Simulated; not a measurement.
# Simulated STM of Pt(111)-(2x1)-Ge surface alloy

Aim: Tersoff-Hamann images and vacuum spectra of Pt(111)-(2x1)-Ge surface alloy.

Program: an electronic-structure code. Level of theory: plane-wave DFT, r2SCAN, built-in PAW, in the first sound run; inputs show where later runs differ. Results are calculated unless marked as measured.

This is a report of a sequence of runs, with most program output left out.

### 1. Starting point

The cell holds 8 atoms: 7 Pt and 1 Ge. Its edges and angles: a = 5.544 Å, b = 2.772 Å, c = 24.090 Å, α = 90.0°, β = 90.0°, γ = 60.0°. Vacuum lies along c.

### 2. Relaxation

The structure is relaxed first, because levels and dipoles at a surface follow the positions of the outer atoms.

Contents of input.yaml:

```yaml
crystal:
  lattice:
    - [5.5437171645, 0.0, 0.0]
    - [1.3859292911, 2.4004999479, 0.0]
    - [0.0, 0.0, 24.0896391657]
  atoms:
    - { symbol: Pt, position: [0.0, 0.0, 0.3528487887] }
    - { symbol: Pt, position: [0.5, 0.0, 0.3528487887] }
    - { symbol: Pt, position: [0.16666667, 0.33333333, 0.446798434] }
    - { symbol: Pt, position: [0.66666667, 0.33333333, 0.446798434] }
    - { symbol: Pt, position: [0.33333333, 0.66666667, 0.5407480793] }
    - { symbol: Pt, position: [0.83333333, 0.66666667, 0.5407480793] }
    - { symbol: Pt, position: [0.0, 0.0, 0.6346977246] }
    - { symbol: Ge, position: [0.5, 0.0, 0.6471512113] }
kpoints:
  mp_grid: { grid: [6, 11, 1] }
hamiltonian:
  xc: r2scan
scf:
  occupations: { method: fermi_dirac, width: 0.1 }
  convergence: { dr2_threshold: 1.0e-08 }
efield:
  axis: 3
  dipole_correction: true
  ramp_position: 0.97
  ramp_width: 0.06
relax:
  f_tol: 0.015
  max_steps: 90
  constraints: [{ sites: [0, 1, 2, 3] }]
output:
  write_potential: true
  write_density: true
  volumetric_format: npy
```

Started as:

```bash
$ dft run input.yaml --threads 4 --pin off --max-ram 6144MiB --backend cpu --events-out ev --progress --plain --runs-dir out
```

Elapsed: 7.7 min, on 4 threads of Arm Neoverse V2, shared host; peak memory 2.3 GiB.

Relaxation path:

```csv
step,energy less that of the first step (eV),largest force component (eV/Å)
1,0.0000,0.8572
2,-0.1697,0.3733
3,-0.2090,0.2691
4,-0.2221,0.1531
5,-0.2318,0.0942
6,-0.2374,0.0591
7,-0.2388,0.0220
8,-0.2389,0.0070
9,-0.2390,0.0053
```

The atoms that moved most (Å):

```csv
atom,dx,dy,dz,length
Pt7,-0.343,0.204,0.039,0.401
Ge8,-0.243,0.139,-0.238,0.368
Pt5,-0.013,0.007,0.181,0.181
Pt6,-0.020,0.015,-0.038,0.045
```

Final coordinates:

```cif
data_structure
_symmetry_space_group_name_H-M 'P 1'
_symmetry_Int_Tables_number 1
_cell_length_a 5.5437
_cell_length_b 2.7719
_cell_length_c 24.0896
_cell_angle_alpha 90.000
_cell_angle_beta 90.000
_cell_angle_gamma 60.000
_cell_volume 320.58
loop_
_atom_site_label
_atom_site_type_symbol
_atom_site_fract_x
_atom_site_fract_y
_atom_site_fract_z
_atom_site_occupancy
Pt1 Pt 0.00000 0.00000 0.35285 1
Pt2 Pt 0.50000 0.00000 0.35285 1
Pt3 Pt 0.16667 0.33333 0.44680 1
Pt4 Pt 0.66667 0.33333 0.44680 1
Pt5 Pt 0.33023 0.66941 0.54825 1
Pt6 Pt 0.82813 0.67294 0.53919 1
Pt7 Pt 0.91690 0.08508 0.63630 1
Ge8 Ge 0.44168 0.05785 0.63727 1
```

This step gave:

- energy at zero smearing: -92058.6443 eV
- work function, upper face: 5.032 eV
- work function, lower face: 5.722 eV
- dipole along the normal: 0.05074 e·Å
- step between the vacuum levels: -0.6900 eV

The relaxation took 9 steps and lowered the energy by 0.24 eV; the largest force on the free atoms ends at 0.0053 eV/Å.

The work function of the upper face is 5.03 eV.

### 3. Band densities for the images

This step: plane-wave DFT, r2SCAN, built-in PAW; Tersoff-Hamann images.

In the Tersoff-Hamann model the current follows the density of the states between the Fermi level and the bias, at the tip's place. That density is a faint tail, so the mesh is dense, empty bands are added and converged tightly, and narrow windows give the spectrum.

Contents of input.yaml:

```yaml
crystal:
  lattice:
    - [5.5437171645, 0.0, 0.0]
    - [1.3859292911, 2.4004999479, 0.0]
    - [0.0, 0.0, 24.0896391657]
  atoms:
    - { symbol: Pt, position: [0.0, 0.0, 0.3528487887] }
    - { symbol: Pt, position: [0.5, 0.0, 0.3528487887] }
    - { symbol: Pt, position: [0.16666667, 0.33333333, 0.446798434] }
    - { symbol: Pt, position: [0.66666667, 0.33333333, 0.446798434] }
    - { symbol: Pt, position: [0.330228995, 0.6694128773, 0.5482455042] }
    - { symbol: Pt, position: [0.828128557, 0.6729381119, 0.5391892754] }
    - { symbol: Pt, position: [-0.0831036479, 0.0850811016, 0.636299774] }
    - { symbol: Ge, position: [0.4416759716, 0.0578540102, 0.6372706638] }
kpoints:
  mp_grid: { grid: [12, 24, 1] }
hamiltonian:
  xc: r2scan
scf:
  occupations: { method: fermi_dirac, width: 0.05 }
  convergence: { dr2_threshold: 1.0e-09 }
  n_extra_bands: 18
efield:
  axis: 3
  dipole_correction: true
  ramp_position: 0.97
  ramp_width: 0.06
output:
  band_densities:
    - { e_range: [-0.2, 0] }
    - { e_range: [-0.7, 0] }
    - { e_range: [-1.5, 0] }
    - { e_range: [0, 0.2] }
    - { e_range: [0, 0.7] }
    - { e_range: [0, 1.5] }
    - { e_range: [-2.0, -1.8] }
    - { e_range: [-1.8, -1.6] }
    - { e_range: [-1.6, -1.4] }
    - { e_range: [-1.4, -1.2] }
    - { e_range: [-1.2, -1.0] }
    - { e_range: [-1.0, -0.8] }
    - { e_range: [-0.8, -0.6] }
    - { e_range: [-0.6, -0.4] }
    - { e_range: [-0.4, -0.2] }
    - { e_range: [0.2, 0.4] }
    - { e_range: [0.4, 0.6] }
    - { e_range: [0.6, 0.8] }
    - { e_range: [0.8, 1.0] }
    - { e_range: [1.0, 1.2] }
    - { e_range: [1.2, 1.4] }
    - { e_range: [1.4, 1.6] }
    - { e_range: [1.6, 1.8] }
    - { e_range: [1.8, 2.0] }
  band_residual_tolerance: 0.0001
  dos: { projected: true, e_range: [-5, 4] }
  write_potential: true
  write_density: true
  volumetric_format: npy
```

Run time: 6.7 min. Hardware: 4 threads; peak memory 5.5 GiB; 27 min of CPU time.

This step gave:

```yaml
energy_at_zero_smearing: -92058.6335 eV
work_function_upper_face: 5.049 eV
work_function_lower_face: 5.743 eV
dipole_along_the_normal: 0.05107 e·Å
decay_constant_at_minus_0p2_v: 1.272 Å⁻¹
decay_constant_at_minus_0p7_v: 1.298 Å⁻¹
decay_constant_at_minus_1p5_v: 1.329 Å⁻¹
decay_constant_at_plus_0p2_v: 1.293 Å⁻¹
decay_constant_at_plus_0p7_v: 1.224 Å⁻¹
decay_constant_at_plus_1p5_v: 1.178 Å⁻¹
step_between_the_vacuum_levels: -0.6944 eV
```

Tip height over the top atom over a1 and a2. Constant current at the density 3.339e-05 e/Å^3, sample bias +0.2 V.

Ten even steps from '_' (2.66 Å) to '@' (3.24 Å):
```
@@%%%%**++==--::::::::::::::--==++##%%@@@@@@@@
@@%%%%**++==--::......::::::--==++##%%%%@@@@@@
@@%%%%**++==--::........::::--==++**##%%@@@@@@
@@%%%%**++==--::..........::--==++**##%%@@@@@@
@@%%##**++==::............::--==++**##%%%%@@@@
%%%%##**++==::....____....::--==++**##%%%%@@@@
%%%%##**++==::....______..::--==++**##%%%%%%%%
%%%%##**++==::..________..::--==++**##%%%%%%%%
%%####**++==::..________..::--==++**##%%%%%%%%
%%####**++==--....________..--==**####%%%%%%%%
%%##****++==--::..________..--==**####%%%%%%%%
%%##**++==----::..________..--++**##%%%%%%%%%%
%%##**++==----::..________..--++**##%%%%%%%%%%
%%##**++==----::....______..--++**##%%%%@@%%%%
%%##**++==----::....______..--++**##%%@@@@@@%%
%%##**++==----::::....____..--++**##%%@@@@@@%%
%%##**++==----::::..........--++**##%%@@@@@@@@
%%%%##++==----::::::......::--++**##%%@@@@@@@@
@@%%##**==----::::::......::--++**##%%@@@@@@@@
@@%%##**==----::::::::....::--++**##%%@@@@@@@@
@@%%##**++----::::::::....::--==**##%%@@@@@@@@
@@%%##**++----::::::::::::::--==**##%%@@@@@@@@
@@%%##**++==--::::::::::::::--==**##%%@@@@@@@@
@@%%%%**++==--::::::::::::::--==**##%%@@@@@@@@
```
Columns: a1 from 0 to 0.978; rows upwards: a2 from 0 to 0.958.

Tip height over the top atom over a1 and a2. Constant current at the density 4.123e-04 e/Å^3, sample bias +1.5 V.

Ten even steps from '_' (2.87 Å) to '@' (3.15 Å):
```
@@%%##++==--::::------::::......--==**%%@@@@@@
@@%%##++==--::::::::::::::......::==**##%%@@@@
%%%%##++==--::::::::::::::......::==++##%%%%@@
%%%%##++==--::....::::::::......::--++**##%%%%
%%##**++==--::..................::--==**##%%%%
####**++==--::..................::--==++**####
####**++==--::....__............::--==++**####
******++==--::..__________....::::--==++******
****++====--::..__________....::--====++******
**++++==----::....__________..::--==++++******
++++====----::....__________..::--==++********
++++====----::::..__________..--==++**********
++++==------::::....________..--==++****##****
**++==------::::::..________..--==**########**
**++==--------::::::..______..--++**####%%##**
**++==----------::::..______..--++**##%%%%%%##
##**==------------::::..____..--++**%%%%%%%%##
##**++==------------::....__..--++**%%@@@@@@%%
%%##++==------------::::......--++**%%@@@@@@%%
%%##++==--------------::......--==**%%@@@@@@@@
@@##**==--------------::......::==**%%@@@@@@@@
@@%%**++--------------::::....::==**##@@@@@@@@
@@%%**++==--::--------::::....::--++##%%@@@@@@
@@%%##++==--::::------::::....::--++##%%@@@@@@
```
Columns: a1 from 0 to 0.978; rows upwards: a2 from 0 to 0.958.

Tip height over the top atom over a1 and a2. Constant current at the density 1.207e-05 e/Å^3, sample bias +1.5 V.

Ten even steps from '0' (4.42 Å) to '9' (4.58 Å):
```
99876432110000124578999
99876432100000123568999
99876432100000123567899
99876432100000123567899
98876432100000123567899
98876432100000123567889
88876432100000123567888
88776432100000123567888
88775432100000124567788
88765432100000124567788
88765432100000134567888
87765432100001234567888
87765432100001234577888
87765432100001234678888
88765432100001234678888
88765432100000235678898
88765432100000235678999
98765432100000235678999
98765432110000134678999
98765432110000134678999
98865432110000134678999
99875432110000124678999
99875432110000124578999
99876432110000124578999
```
Columns: a1 from 0 to 0.978; rows upwards: a2 from 0 to 0.958.

Tip height over the top atom over a1 and a2. Constant current at the density 3.465e-04 e/Å^3, sample bias -1.5 V.

Ten even steps from '_' (2.80 Å) to '@' (3.18 Å):
```
@@%%##++==--::::::::::::::----==++**%%%%@@@@@@
@@%%##**==--::....::::::::----==++**##%%@@@@@@
@@%%##**==--::......::::::----==++**##%%%%@@@@
%%%%##**==--..........::::----====**####%%%%%%
%%%%##++==--....__....::::----====++**##%%%%%%
%%##**++==--..______....::----====++**####%%%%
####**++==--..________..::::--==++++**######%%
####**++==--..________..::::--==++++**########
##****++==--..________....::--==++****########
##****++==--::..________..::--==++****########
****++====--::..________..::==++****##########
****++==----::..________..::==++**############
****++==----::....______..::==++**####%%%%####
##**++==----::::....____..::==++**##%%%%%%%%##
##**++==----::::..........::==++**##%%%%%%%%##
##**++==----::::::........::==++**%%%%@@@@%%%%
##**++==----::::::::......::==++##%%%%@@@@@@%%
%%##++==----::::::::::..::::==++**%%@@@@@@@@%%
%%##**==----::::::::::::::::==++**%%@@@@@@@@%%
%%##**++----::::::::::::::::--++**%%@@@@@@@@@@
@@%%**++==--::::::::::::::::--++**##%%@@@@@@@@
@@%%**++==--::::::::::::::----==**##%%@@@@@@@@
@@%%##++==--::::::::::::::----==**##%%@@@@@@@@
@@%%##++==--::::::::::::::----==++##%%@@@@@@@@
```
Columns: a1 from 0 to 0.978; rows upwards: a2 from 0 to 0.958.

Density over a1 and a2. Constant height 4.5 Å over the top atom, sample bias -0.7 V.

Values in units of 1e-6 e/Å³, 12 rows by 16 columns, each cell a mean:
```
4.1 3.9 3.6 3.2 2.9 2.6 2.5 2.3 2.3 2.5 2.7 3.0 3.4 3.8 4.1 4.2
4.1 3.9 3.6 3.2 2.9 2.6 2.4 2.3 2.3 2.5 2.7 3.0 3.3 3.7 4.0 4.1
4.0 3.9 3.6 3.2 2.9 2.6 2.4 2.3 2.3 2.5 2.7 3.0 3.3 3.6 3.9 4.0
3.9 3.8 3.6 3.2 2.9 2.6 2.4 2.3 2.3 2.5 2.7 3.0 3.3 3.6 3.8 4.0
3.9 3.8 3.5 3.2 2.9 2.6 2.4 2.3 2.3 2.5 2.7 3.0 3.3 3.6 3.8 3.9
3.8 3.7 3.5 3.2 2.9 2.6 2.4 2.3 2.3 2.5 2.8 3.1 3.4 3.7 3.8 3.9
3.9 3.7 3.5 3.2 2.9 2.6 2.4 2.3 2.3 2.5 2.8 3.1 3.5 3.7 3.9 3.9
3.9 3.7 3.5 3.2 2.9 2.6 2.4 2.3 2.3 2.5 2.8 3.2 3.6 3.8 4.0 4.0
4.0 3.8 3.5 3.2 2.9 2.6 2.5 2.3 2.3 2.5 2.8 3.2 3.6 3.9 4.1 4.1
4.0 3.8 3.5 3.2 2.9 2.7 2.5 2.3 2.3 2.5 2.8 3.2 3.6 3.9 4.1 4.1
4.1 3.9 3.5 3.2 2.9 2.7 2.5 2.4 2.3 2.5 2.7 3.1 3.6 3.9 4.2 4.2
4.1 3.9 3.6 3.2 2.9 2.6 2.5 2.4 2.3 2.5 2.7 3.1 3.5 3.9 4.2 4.2
```
Columns: a1 from 0 to 0.978; rows upwards: a2 from 0 to 0.958.

Table of local density of states 4 A over the top atom by energy, zero at the Fermi level; values in e/(Å³ eV):

```csv
energy (eV),mean over the cell,over Ge (atom 8),over Pt (atom 7)
-1.90,8.8e-6,8.0e-6,9.7e-6
-1.70,1.8e-5,1.7e-5,2.0e-5
-1.50,1.5e-5,1.2e-5,1.9e-5
-1.30,1.5e-5,1.2e-5,2.0e-5
-1.10,1.2e-5,7.3e-6,1.7e-5
-0.90,2.1e-5,1.5e-5,2.9e-5
-0.70,1.4e-5,1.2e-5,1.7e-5
-0.50,1.5e-5,1.2e-5,2.1e-5
-0.30,1.6e-5,1.3e-5,2.1e-5
-0.10,1.9e-5,1.2e-5,2.8e-5
0.10,1.3e-5,6.2e-6,2.0e-5
0.30,2.3e-5,1.8e-5,3.0e-5
0.50,2.2e-5,1.7e-5,3.0e-5
0.70,2.6e-5,2.3e-5,3.1e-5
0.90,3.0e-5,2.8e-5,3.4e-5
1.10,3.0e-5,2.6e-5,3.8e-5
1.30,3.5e-5,3.1e-5,4.2e-5
1.50,2.4e-5,2.1e-5,2.8e-5
1.70,4.4e-5,3.4e-5,5.6e-5
1.90,5.1e-5,4.9e-5,5.6e-5
```

States from -0.7 to 0 eV. Planar mean of the window's density against height over the top atom:

```csv
height over the top atom (Å),planar mean of the window's density (e/Å³)
1.50,0.00637
1.75,0.00354
2.00,0.00192
2.25,0.00103
2.50,5.5e-4
2.75,2.9e-4
3.00,1.5e-4
3.25,8.1e-5
3.50,4.2e-5
3.75,2.2e-5
4.00,1.2e-5
4.25,6.0e-6
4.50,3.1e-6
4.75,1.6e-6
5.00,8.6e-7
5.25,4.5e-7
5.50,2.4e-7
5.75,1.2e-7
6.00,6.5e-8
6.25,3.4e-8
6.50,1.8e-8
6.75,9.5e-9
7.00,5.0e-9
```

Projected DOS per atom over height of the atomic layer and energy from the Fermi level. Layers: Pt2 Pt2 Pt2 GePt from below.

Ten even steps from '_' (0.14 states/eV) to '@' (2.36 states/eV), each cell a mean:
```
________
________
______..
________
______..
________
______..
______..
........
++**==..
%%##++::
**++==::
**==--::
##====++
**--**==
++==++==
%%++++++
@@****==
######==
++****==
--==**--
==++**--
```
Columns: height of the atomic layer (Å) from 8.5 to 15.3; rows upwards: energy from the Fermi level (eV) from -4.97 to 3.92.

Band density in the ca plane at fractional y = 0.058, with atoms of Pt and Ge within 0.2 Å of it.

Ten steps, logarithmic in the rise over the least value, from '0' (-0.01 Å⁻³) to '9' (0.14 Å⁻³), each cell a mean:
```
68999964344333333334687875433333333333333333
56889854566543444434687765433333333333333333
45566544788754566543576664433333333333333333
34444435789854567643444444333333333333333333
34555435789854566543333333333333333333333333
45788744677643445443334443333333333333333333
57899863454433344433344454333333333333333333
57999964333333333333442455433333333333333333
57999964454433334443430355433333333333333333
46778744677644344444344554433333333333333333
44455435789864456544334444333333333333333333
34444435689864456544333443333333333333333333
45667644677654345543343343333333333333333333
57889854565443334433455554333333333333333333
68999964344333333333576765433333333333333333
```
Columns run along c (16.0 Å, from fractional 0.30 to 0.97 of the cell), rows up along a (5.5 Å). Atoms in or near the plane, at fractional coordinates: Pt at (0.35, 0.00), Pt at (0.35, 0.50), Pt at (0.64, 0.92), Ge at (0.64, 0.44).

Band density in the ca plane at fractional y = 0.058, with atoms of Pt and Ge within 0.2 Å of it.

Ten steps, logarithmic in the rise over the least value, from '0' (-0.02 Å⁻³) to '9' (0.53 Å⁻³), each cell a mean:
```
68999974344333333334788886433333333333333333
57888853555433444434788876433333333333333333
45566544677643455544576665433333333333333333
34444435788754566543445544333333333333333333
44555434678753456543333333333333333333333333
46777644566543444443333443333333333333333333
57899863444433333333334444333333333333333333
68999974333333333333332455433333333333333333
57899863444433333333330355433333333333333333
45777644666643344443344554433333333333333333
34455435788754355544334444333333333333333333
34444435788864356544333333333333333333333333
45666544677653345543333333333333333333333333
57888853455443334433455544333333333333333333
68999974343333333334676765433333333333333333
```
Columns run along c (16.0 Å, from fractional 0.30 to 0.97 of the cell), rows up along a (5.5 Å). Atoms in or near the plane, at fractional coordinates: Pt at (0.35, 0.00), Pt at (0.35, 0.50), Pt at (0.64, 0.92), Ge at (0.64, 0.44).

(Continued in part 2 of 2.)

[Logs are printed without paths, hosts, clocks, repeated set-up lines and the standing remarks that a program may print on its own settings, such as how far it seeks lower states.]

[Hosts, paths, dates, database ids (printed as entryN), source tags and the programs' standing remarks are cut or masked in the printed files.]
